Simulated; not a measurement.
# Y on Pt(110): change of the work function, part 3 of 5

Aim: the work function of Pt(110) at several coverages of Y (longbridge site), and the dipole that each adsorbate carries.

Plane-wave DFT, PBE, built-in PAW (the session's first sound run).

So far, work function, upper face (eV): step 2 (the clean slab) 5.32; step 3 (21 atoms, coverage 0.25 ML, cell 2x2) 3.06.

## Step 4: Adsorbate added, k-mesh 4×6×1, coverage 0.5 ML

System of this step: YPt10 (Y/Pt(110)). The cell holds 22 atoms: 20 Pt and 2 Y. Cell: a = 7.840 Å, b = 5.544 Å, c = 26.372 Å, α = 90.0°, β = 90.0°, γ = 90.0°. Vacuum lies along c.

Another coverage, to see how the dipoles act on each other as their distance changes.

input.yaml

```yaml
crystal:
  lattice:
    - [7.84, 0.0, 0.0]
    - [0.0, 5.5437171646, 0.0]
    - [0.0, 0.0, 26.3719773559]
  atoms:
    - { symbol: Pt, position: [0.0, 0.0, 0.3412713381] }
    - { symbol: Pt, position: [0.25, 0.25, 0.393824443] }
    - { symbol: Pt, position: [0.0, 0.0, 0.4478150589] }
    - { symbol: Pt, position: [0.25, 0.25, 0.5057406552] }
    - { symbol: Pt, position: [0.0, 0.0, 0.5523164039] }
    - { symbol: Pt, position: [0.0, 0.5, 0.3412713381] }
    - { symbol: Pt, position: [0.25, 0.75, 0.393824443] }
    - { symbol: Pt, position: [0.0, 0.5, 0.4478150589] }
    - { symbol: Pt, position: [0.25, 0.75, 0.5057406552] }
    - { symbol: Pt, position: [0.0, 0.5, 0.5523164039] }
    - { symbol: Pt, position: [0.5, 0.0, 0.3412713381] }
    - { symbol: Pt, position: [0.75, 0.25, 0.393824443] }
    - { symbol: Pt, position: [0.5, 0.0, 0.4478150589] }
    - { symbol: Pt, position: [0.75, 0.25, 0.5057406552] }
    - { symbol: Pt, position: [0.5, 0.0, 0.5523164039] }
    - { symbol: Pt, position: [0.5, 0.5, 0.3412713381] }
    - { symbol: Pt, position: [0.75, 0.75, 0.393824443] }
    - { symbol: Pt, position: [0.5, 0.5, 0.4478150589] }
    - { symbol: Pt, position: [0.75, 0.75, 0.5057406552] }
    - { symbol: Pt, position: [0.5, 0.5, 0.5523164039] }
    - { symbol: "Y", position: [0.25, 0.0, 0.6587286619] }
    - { symbol: "Y", position: [0.75, 0.5, 0.6587286619] }
kpoints:
  mp_grid: { grid: [4, 6, 1] }
hamiltonian:
  xc: pbe
scf:
  occupations: { method: fermi_dirac, width: 0.1 }
  convergence: { dr2_threshold: 1.0e-08 }
efield:
  axis: 3
  dipole_correction: true
  ramp_position: 0.97
  ramp_width: 0.06
relax:
  f_tol: 0.02
  max_steps: 60
  constraints: [{ sites: [0, 1, 5, 6, 10, 11, 15, 16] }]
output:
  bader: true
  dos: { projected: true, e_range: [-8, 4] }
  write_potential: true
  write_density: true
  volumetric_format: npy
```

On the command line:

```sh
$ dft run input.yaml --threads 8 --pin off --max-ram 12288MiB --backend cpu --events-out ev --progress --plain --runs-dir out
```

Numbers of over 12 decimals in the logs are rounded to 6 here.

The log of the run:

```text
[...]
Crystal: 22 atoms, lattice volume = 1146.198 Å³
Basis set: ecut = 420 eV, 22361 PW (Γ), exchange–correlation on 108×80×360 points (8 copies of the dense FFT grid, shifted against one another)
Bands: 230, of which v1, the nominal top of the filled ones, is band 191 counted from 1 (190 counted from 0)
Symmetry: 8 space group operations
[...]
k-points: 12 of 24
[...]
SCF iter   1: F=—  HF=-258147.548127 eV  |F-HF|=—  |Δ(HF+E_count)|=         —  Δρ=7.73e-3  dr2=1.02e1  ethr=1.77e-3  p=0.382 e·Å  D=6.04e-2 V/Å  ΔV_dip=-1.59 eV  dr2_dipole=4.77e0  V_vac-E_F(+/−)=3.41/5.00 eV  ⟨swp⟩=7.8  Hψ=11487  notcnv=0  defer=60
[...]
SCF iter  12: F=-258147.407171 eV  HF=-258147.407171 eV  |F-HF|=2.49e-8  |Δ(HF+E_count)|=   4.83e-8  Δρ=3.58e-7  dr2=3.49e-9  ethr=2.62e-12  p=0.487 e·Å  D=7.68e-2 V/Å  ΔV_dip=-2.03 eV  dr2_dipole=1.67e-10  V_vac-E_F(+/−)=3.32/5.35 eV  ⟨swp⟩=17.0  Hψ=19592  notcnv=0
SCF 1 converged in 12 iterations: F = -258147.407171 eV  dr2 = 3.49e-9
[...]
relax step   1: F+E_penalty+E_count = -258147.40717095 eV  Δ(F+E_penalty+E_count) = +0.000e0 eV  max|allowed force component| = 2.726e0 eV/Å  Δτ_max = 0.0000 Å  (12 SCF iters, accepted)
[...]
SCF iter  12: F=-258149.107795 eV  HF=-258149.107795 eV  |F-HF|=4.86e-9  |Δ(HF+E_count)|=   3.95e-8  Δρ=3.87e-7  dr2=7.29e-9  ethr=2.62e-12  p=0.508 e·Å  D=8.03e-2 V/Å  ΔV_dip=-2.12 eV  dr2_dipole=1.19e-9  V_vac-E_F(+/−)=3.25/5.36 eV  ⟨swp⟩=16.1  Hψ=19750  notcnv=0
SCF 2 converged in 12 iterations: F = -258149.107795 eV  dr2 = 7.29e-9
relax step   2: F+E_penalty+E_count = -258149.10779507 eV  Δ(F+E_penalty+E_count) = -1.701e0 eV  max|allowed force component| = 3.138e0 eV/Å  Δτ_max = 0.1984 Å  (12 SCF iters, accepted)
SCF iter   1: F=—  HF=-258150.719523 eV  |F-HF|=—  |Δ(HF+E_count)|=         —  Δρ=4.29e-3  dr2=4.80e-1  ethr=1.81e-3  p=0.508 e·Å  D=8.03e-2 V/Å  ΔV_dip=-2.12 eV  dr2_dipole=3.27e-2  V_vac-E_F(+/−)=3.26/5.38 eV  ⟨swp⟩=4.0  Hψ=5880  notcnv=0  defer=90
[...]
SCF iter  12: F=-258150.684992 eV  HF=-258150.684992 eV  |F-HF|=6.49e-9  |Δ(HF+E_count)|=   2.88e-8  Δρ=4.86e-7  dr2=6.73e-9  ethr=2.62e-12  p=0.546 e·Å  D=8.63e-2 V/Å  ΔV_dip=-2.27 eV  dr2_dipole=1.13e-11  V_vac-E_F(+/−)=3.10/5.37 eV  ⟨swp⟩=14.2  Hψ=20271  notcnv=0
SCF 3 converged in 12 iterations: F = -258150.684992 eV  dr2 = 6.73e-9
[...]
relax step   3: F+E_penalty+E_count = -258150.68499178 eV  Δ(F+E_penalty+E_count) = -1.577e0 eV  max|allowed force component| = 3.171e0 eV/Å  Δτ_max = 0.1949 Å  (12 SCF iters, accepted)
[... from here on, the SCF cycles and remarks between the steps are left out ...]
relax step   4: F+E_penalty+E_count = -258152.09902788 eV  Δ(F+E_penalty+E_count) = -1.414e0 eV  max|allowed force component| = 2.595e0 eV/Å  Δτ_max = 0.1917 Å  (12 SCF iters, accepted)
relax step   5: F+E_penalty+E_count = -258152.98427604 eV  Δ(F+E_penalty+E_count) = -8.852e-1 eV  max|allowed force component| = 1.161e0 eV/Å  Δτ_max = 0.1996 Å  (12 SCF iters, accepted)
relax step   6: F+E_penalty+E_count = -258153.46309380 eV  Δ(F+E_penalty+E_count) = -4.788e-1 eV  max|allowed force component| = 7.781e-1 eV/Å  Δτ_max = 0.2000 Å  (12 SCF iters, accepted)
relax step   7: F+E_penalty+E_count = -258153.90012130 eV  Δ(F+E_penalty+E_count) = -4.370e-1 eV  max|allowed force component| = 5.810e-1 eV/Å  Δτ_max = 0.2000 Å  (11 SCF iters, accepted)
relax step   8: F+E_penalty+E_count = -258154.34946386 eV  Δ(F+E_penalty+E_count) = -4.493e-1 eV  max|allowed force component| = 4.150e-1 eV/Å  Δτ_max = 0.2000 Å  (11 SCF iters, accepted)
relax step   9: F+E_penalty+E_count = -258154.59831789 eV  Δ(F+E_penalty+E_count) = -2.489e-1 eV  max|allowed force component| = 2.901e-1 eV/Å  Δτ_max = 0.1957 Å  (11 SCF iters, accepted)
relax step  10: F+E_penalty+E_count = -258154.63054633 eV  Δ(F+E_penalty+E_count) = -3.223e-2 eV  max|allowed force component| = 7.948e-2 eV/Å  Δτ_max = 0.0832 Å  (11 SCF iters, accepted)
SCF iter   1: F=—  HF=-258154.634890 eV  |F-HF|=—  |Δ(HF+E_count)|=         —  Δρ=1.21e-3  dr2=1.14e-2  ethr=2.94e-5  p=0.625 e·Å  D=9.87e-2 V/Å  ΔV_dip=-2.60 eV  dr2_dipole=9.59e-4  V_vac-E_F(+/−)=2.80/5.40 eV  ⟨swp⟩=2.2  Hψ=4885  notcnv=0  defer=173
[...]
SCF iter   9: F=-258154.632756 eV  HF=-258154.632756 eV  |F-HF|=1.27e-8  |Δ(HF+E_count)|=   4.05e-8  Δρ=5.55e-7  dr2=8.85e-9  ethr=2.62e-12  p=0.624 e·Å  D=9.86e-2 V/Å  ΔV_dip=-2.60 eV  dr2_dipole=3.09e-10  V_vac-E_F(+/−)=2.80/5.40 eV  ⟨swp⟩=12.0  Hψ=20588  notcnv=0
SCF 11 converged in 9 iterations: F = -258154.632756 eV  dr2 = 8.85e-9
relax step  11: F+E_penalty+E_count = -258154.63275568 eV  Δ(F+E_penalty+E_count) = -2.209e-3 eV  max|allowed force component| = 1.603e-2 eV/Å  Δτ_max = 0.0205 Å  (9 SCF iters, accepted)
[...]
SCF converged after 9 iterations
Free energy (F): -258154.632756 eV
[...]
Internal energy: -258153.674996 eV  (E = F + TS)
E sigma→0 (E₀):  -258154.153876 eV
Entropy (-TS):   -0.957759 eV (-43.535 meV/atom)
Fermi energy:    3.833606 eV
Dipole field:    D = 0.098593 V/Å  (p = 0.624519 e·Å, saw-weighted, corrected)
Work function:   Φ+ = 2.8041 eV   Φ− = 5.4042 eV
[...]
--- Forces (eV/Å), atoms counted from 1 ---
  atom   1  Pt    -0.03281281     0.00000000     0.53335882
  atom   2  Pt     0.00000000     0.00315386    -0.55698123
  atom   3  Pt    -0.00634407     0.00000000    -0.00172577
  atom   4  Pt     0.00000000     0.01603466     0.01416077
  atom   5  Pt     0.01015626    -0.00000000     0.00916254
  atom   6  Pt     0.03281281     0.00000000     0.53335882
  atom   7  Pt     0.00000000    -0.00315386    -0.55698123
  atom   8  Pt     0.00634407     0.00000000    -0.00172577
  atom   9  Pt     0.00000000    -0.01603466     0.01416077
  atom  10  Pt    -0.01015626     0.00000000     0.00916254
  atom  11  Pt     0.03281281     0.00000000     0.53335882
  atom  12  Pt     0.00000000    -0.00315386    -0.55698123
  atom  13  Pt     0.00634407     0.00000000    -0.00172577
  atom  14  Pt     0.00000000    -0.01603466     0.01416077
  atom  15  Pt    -0.01015626     0.00000000     0.00916254
  atom  16  Pt    -0.03281281     0.00000000     0.53335882
  atom  17  Pt     0.00000000     0.00315386    -0.55698123
  atom  18  Pt    -0.00634407     0.00000000    -0.00172577
  atom  19  Pt     0.00000000     0.01603466     0.01416077
  atom  20  Pt     0.01015626    -0.00000000     0.00916254
  atom  21  Y      0.00000000     0.00000000     0.00404320
  atom  22  Y      0.00000000     0.00000000     0.00404320
  max |Σ_I F_I| component: 1.31e-5 eV/Å
--- Band table (eV; the first three rows and the last of 12) ---
  k-point 0: bands = [... 187 lower, 3.9715, 3.9885, 4.0204, 4.0256, 4.0303, 4.0483, 4.0747, 4.0823, ... 35 higher]
  k-point 1: bands = [... 187 lower, 3.7482, 3.7624, 3.7767, 4.0388, 4.0464, 4.0837, 4.1031, 4.1569, ... 35 higher]
  k-point 2: bands = [... 187 lower, 3.4929, 3.5046, 3.5071, 3.5901, 3.7894, 3.9033, 4.0025, 4.0294, ... 35 higher]
  k-point 11: bands = [... 187 lower, 3.5085, 3.6019, 3.6019, 3.6703, 3.6703, 3.7057, 3.7057, 3.8643, ... 35 higher]
--- Relaxed structure (11 steps of the walk, 11 accepted, 0 SCFs on fresh bases) ---
  F+E_penalty+E_count = -258154.63275568 eV   max|allowed force component| = 1.603e-2 eV/Å
  atoms:
    - { symbol: Pt, position: [0.0, 0.0, 0.341271] }
    - { symbol: Pt, position: [0.25, 0.25, 0.393824] }
    - { symbol: Pt, position: [-0.000924372, 0, 0.449712] }
    - { symbol: Pt, position: [0.25, 0.240761, 0.503289] }
    - { symbol: Pt, position: [-0.067790, 0, 0.569806] }
    - { symbol: Pt, position: [0.0, 0.5, 0.341271] }
    - { symbol: Pt, position: [0.25, 0.75, 0.393824] }
    - { symbol: Pt, position: [0.000924372, 0.5, 0.449712] }
    - { symbol: Pt, position: [0.25, 0.759239, 0.503289] }
    - { symbol: Pt, position: [0.067790, 0.5, 0.569806] }
    - { symbol: Pt, position: [0.5, 0.0, 0.341271] }
    - { symbol: Pt, position: [0.75, 0.25, 0.393824] }
    - { symbol: Pt, position: [0.500924, 0, 0.449712] }
    - { symbol: Pt, position: [0.75, 0.259239, 0.503289] }
    - { symbol: Pt, position: [0.567790, 0, 0.569806] }
    - { symbol: Pt, position: [0.5, 0.5, 0.341271] }
    - { symbol: Pt, position: [0.75, 0.75, 0.393824] }
    - { symbol: Pt, position: [0.499076, 0.5, 0.449712] }
    - { symbol: Pt, position: [0.75, 0.740761, 0.503289] }
    - { symbol: Pt, position: [0.432210, 0.5, 0.569806] }
    - { symbol: Y, position: [0.25, 0.0, 0.603351] }
    - { symbol: Y, position: [0.75, 0.5, 0.603351] }
--- Bader charges: 22 sites ---
  site symbol  charge [e]  shift [e]
     0     Pt     -0.0374     0.0000
     1     Pt      0.0189     0.0000
     2     Pt      0.0130     0.0000
     3     Pt     -0.1541     0.0000
     4     Pt     -0.6741     0.0000
     5     Pt     -0.0375     0.0000
     6     Pt      0.0189     0.0000
     7     Pt      0.0130     0.0000
     8     Pt     -0.1541     0.0000
     9     Pt     -0.6741     0.0000
    10     Pt     -0.0374     0.0000
    11     Pt      0.0189     0.0000
    12     Pt      0.0130     0.0000
    13     Pt     -0.1541     0.0000
    14     Pt     -0.6741     0.0000
    15     Pt     -0.0374     0.0000
    16     Pt      0.0189     0.0000
    17     Pt      0.0130     0.0000
    18     Pt     -0.1541     0.0000
    19     Pt     -0.6741     0.0000
    20      Y      1.6675     0.0000
    21      Y      1.6675     0.0000
  estimated error of the sums over rays = 4.0e-4 e
```

The job ended after 13 min (8 threads of Arm Neoverse V1, shared host; peak memory 10 GiB).

Step by step:

```tsv
step	energy less that of the first step (eV)	largest force component (eV/Å)
1	0.0000	2.7257
2	-1.7006	3.1383
3	-3.2778	3.1714
4	-4.6919	2.5951
5	-5.5771	1.1615
6	-6.0559	0.7781
7	-6.4930	0.5810
8	-6.9423	0.4150
9	-7.1911	0.2901
10	-7.2234	0.0795
11	-7.2256	0.0160
```

The run keeps the 8 symmetry operations that it works with, so distortions that break them were not tested.

The atoms that moved most (Å):

```tsv
atom	dx	dy	dz	length
Y21	0.000	0.000	-1.460	1.460
Y22	0.000	0.000	-1.460	1.460
Pt5	-0.531	0.000	0.461	0.704
Pt10	0.531	0.000	0.461	0.704
Pt20	-0.531	0.000	0.461	0.704
Pt15	0.531	0.000	0.461	0.704
Pt9	0.000	0.051	-0.065	0.082
Pt14	0.000	0.051	-0.065	0.082
```

Final coordinates:

```xyz
22
Lattice="7.8400 0.0000 0.0000 0.0000 5.5437 0.0000 0.0000 0.0000 26.3720" Properties=species:S:1:pos:R:3
Pt    0.0000    0.0000    9.0000
Pt    1.9600    1.3859   10.3859
Pt   -0.0072    0.0000   11.8598
Pt    1.9600    1.3347   13.2727
Pt   -0.5315    0.0000   15.0269
Pt    0.0000    2.7719    9.0000
Pt    1.9600    4.1578   10.3859
Pt    0.0072    2.7719   11.8598
Pt    1.9600    4.2090   13.2727
Pt    0.5315    2.7719   15.0269
Pt    3.9200    0.0000    9.0000
Pt    5.8800    1.3859   10.3859
Pt    3.9272    0.0000   11.8598
Pt    5.8800    1.4371   13.2727
Pt    4.4515    0.0000   15.0269
Pt    3.9200    2.7719    9.0000
Pt    5.8800    4.1578   10.3859
Pt    3.9128    2.7719   11.8598
Pt    5.8800    4.1066   13.2727
Pt    3.3885    2.7719   15.0269
Y     1.9600    0.0000   15.9116
Y     5.8800    2.7719   15.9116
```

Numbers from this step:

```
energy at zero smearing        : -258154.1539 eV
work function, upper face      : 2.804 eV
work function, lower face      : 5.404 eV
dipole along the normal        : 0.6245 e·Å
step between the vacuum levels : -2.600 eV
```

The density of states has structure finer than the step of the table below, so its rows give means over 0.25 eV, whole bins alone (the curve runs from -8 to 1.98 eV). Peaks (eV: height): -2.560: 64.1, -2.320: 50.0, -1.740: 53.6, -1.200: 54.2, -0.720: 54.6, -0.570: 50.1, -0.360: 54.0.

Table of density of states by energy, zero at the Fermi level; means over each step:

```tsv
energy (eV)	density of states (states/eV a cell)
-7.75	1.71
-7.50	1.94
-7.25	2.92
-7.00	3.55
-6.75	6.81
-6.50	7.70
-6.25	8.50
-6.00	20.2
-5.75	14.8
-5.50	23.3
-5.25	26.7
-5.00	27.9
-4.75	26.2
-4.50	20.8
-4.25	25.7
-4.00	43.4
-3.75	32.4
-3.50	35.7
-3.25	32.1
-3.00	35.9
-2.75	35.1
-2.50	36.7
-2.25	34.9
-2.00	35.6
-1.75	41.7
-1.50	33.9
-1.25	39.0
-1.00	30.7
-0.75	38.3
-0.50	41.4
-0.25	36.8
0.00	30.4
0.25	21.3
0.50	10.3
0.75	9.01
1.00	9.68
1.25	8.34
1.50	10.3
1.75	12.7
```

Projected DOS per atom over height of the atomic layer and energy from the Fermi level. Layers: Pt4 Pt4 Pt4 Pt4 Pt4 Y2 from below.

Ten even steps from '0' (0.01 states/eV) to '9' (3.32 states/eV), each cell a mean:
```
000106
000003
110002
212111
654321
955451
533551
533471
644482
544371
545361
444451
454550
454540
243420
244630
245310
034200
011100
000100
000000
000000
```
Columns: height of the atomic layer (Å) from 9 to 15.9 (not evenly spaced); rows upwards: energy from the Fermi level (eV) from -7.96 to 1.95.

The relaxation took 11 steps and lowered the energy by 7.2 eV; the largest force on the free atoms ends at 0.016 eV/Å.

The covered face has 2.80 eV, -2.52 eV against the clean one; the bare back face has moved by +0.11 eV, a measure of how thin the slab is.

## Step 5: Adsorbate added, k-mesh 8×11×1, coverage 1 ML

System of this step: YPt5 (Y/Pt(110)). The cell holds 6 atoms: 5 Pt and 1 Y. Cell: a = 3.920 Å, b = 2.772 Å, c = 26.372 Å, α = 90.0°, β = 90.0°, γ = 90.0°. Vacuum lies along c.

Another coverage, to see how the dipoles act on each other as their distance changes.

input.yaml, the sections that differ from step 4:

```yaml
crystal:
  lattice:
    - [3.92, 0.0, 0.0]
    - [0.0, 2.7718585823, 0.0]
    - [0.0, 0.0, 26.3719773559]
  atoms:
    - { symbol: Pt, position: [0.0, 0.0, 0.3412713381] }
    - { symbol: Pt, position: [0.5, 0.5, 0.393824443] }
    - { symbol: Pt, position: [0.0, 0.0, 0.4478150589] }
    - { symbol: Pt, position: [0.5, 0.5, 0.5057406552] }
    - { symbol: Pt, position: [0.0, 0.0, 0.5523164039] }
    - { symbol: "Y", position: [0.5, 0.0, 0.6587286619] }
kpoints:
  mp_grid: { grid: [8, 11, 1] }
relax:
  f_tol: 0.02
  max_steps: 60
  constraints: [{ sites: [0, 1] }]
output:
  bader: true
  write_potential: true
  write_density: true
  volumetric_format: npy
# hamiltonian, scf, efield: as in step 4
```

The log of the run:

```text
[...]
Crystal: 6 atoms, lattice volume = 286.550 Å³
Basis set: ecut = 420 eV, 5601 PW (Γ), exchange–correlation on 54×40×360 points (8 copies of the dense FFT grid, shifted against one another)
Bands: 61, of which v1, the nominal top of the filled ones, is band 51 counted from 1 (50 counted from 0)
Symmetry: 4 space group operations
[...]
- { symbol: Pt, position: [0.0, 0.0, 0.558234] }
    - { symbol: Y, position: [0.5, 0.0, 0.626540] }
--- Bader charges: 6 sites ---
  site symbol  charge [e]  shift [e]
     0     Pt     -0.0414     0.0000
     1     Pt      0.0235     0.0000
     2     Pt      0.0012     0.0000
     3     Pt     -0.0955     0.0000
     4     Pt     -0.7635     0.0001
     5      Y      0.8757     0.0001
  estimated error of the sums over rays = 4.9e-4 e
[key lines of the parts left out:]
SCF converged after 8 iterations
Free energy (F): -66462.180055 eV
Fermi energy:    4.459513 eV
Dipole field:    D = 0.073158 V/Å  (p = 0.115851 e·Å, saw-weighted, corrected)
Work function:   Φ+ = 3.4350 eV   Φ− = 5.3643 eV
```

The job ended after 64 s (8 threads; peak memory 1.2 GiB).

Step by step:

```tsv
step	energy less that of the first step (eV)	largest force component (eV/Å)
1	0.0000	1.6594
2	-0.5150	1.5880
3	-0.9282	1.3832
4	-1.1677	0.5404
5	-1.2428	0.2124
6	-1.2487	0.0214
7	-1.2487	0.0075
```

The run keeps the 4 symmetry operations that it works with, so distortions that break them were not tested.

The atoms that moved most (Å):

```tsv
atom	dx	dy	dz	length
Y6	0.000	0.000	-0.849	0.849
Pt5	0.000	0.000	0.156	0.156
Pt3	0.000	0.000	0.029	0.029
Pt4	0.000	0.000	-0.021	0.021
```

The relaxed structure:

```cif
data_structure
_symmetry_space_group_name_H-M 'P 1'
_symmetry_Int_Tables_number 1
_cell_length_a 3.9200
_cell_length_b 2.7719
_cell_length_c 26.3720
_cell_angle_alpha 90.000
_cell_angle_beta 90.000
_cell_angle_gamma 90.000
_cell_volume 286.55
loop_
_atom_site_label
_atom_site_type_symbol
_atom_site_fract_x
_atom_site_fract_y
_atom_site_fract_z
_atom_site_occupancy
Pt1 Pt 0.00000 0.00000 0.34127 1
Pt2 Pt 0.50000 0.50000 0.39382 1
Pt3 Pt 0.00000 0.00000 0.44892 1
Pt4 Pt 0.50000 0.50000 0.50493 1
Pt5 Pt 0.00000 0.00000 0.55823 1
Y6 Y 0.50000 0.00000 0.62654 1
```

The relaxation took 7 steps and lowered the energy by 1.2 eV; the largest force on the free atoms ends at 0.0075 eV/Å.

The covered face has 3.43 eV, -1.89 eV against the clean one; the bare back face has moved by +0.07 eV, a measure of how thin the slab is.

## Step 6: Work function against coverage

This step: plane-wave DFT, PBE, built-in PAW; work function against coverage.

The runs are now put side by side.

Numbers from this step:

| Item | Value |
| --- | --- |
| work function of the clean face | 5.323 eV |
| largest change of the work function | -2.519 eV |

Work function of the covered face against coverage:

```tsv
coverage (adsorbates/nm²)	work function of the covered face (eV)
0.00	5.32
2.30	3.06
4.60	2.80
9.20	3.43
```

The dipole per adsorbate comes from the change of the cell's dipole. Coverage, by row:

```tsv
coverage (1/nm²)	coverage (ML)	work function (eV)	change (eV)	dipole per adsorbate, positive end outwards (debye)	mean height of the added atoms over the highest substrate atom (Å)
2.301	0.25	3.061	-2.262	2.735	1.34
4.602	0.5	2.804	-2.519	1.517	0.8846
9.203	1	3.435	-1.888	0.565	1.801
```

(Part 3 of 5 ends here.)

[Logs are printed without paths, hosts, clocks, repeated set-up lines and the standing remarks that a program may print on its own settings, such as how far it seeks lower states.]

[Hosts, paths, dates, database ids (printed as entryN), source tags and the programs' standing remarks are cut or masked in the printed files.]

[Maps of the electrostatic potential energy from the program leave out the sawtooth potential of an applied field or a dipole correction, so their vacuum need not be flat; planar profiles and work functions include it.]
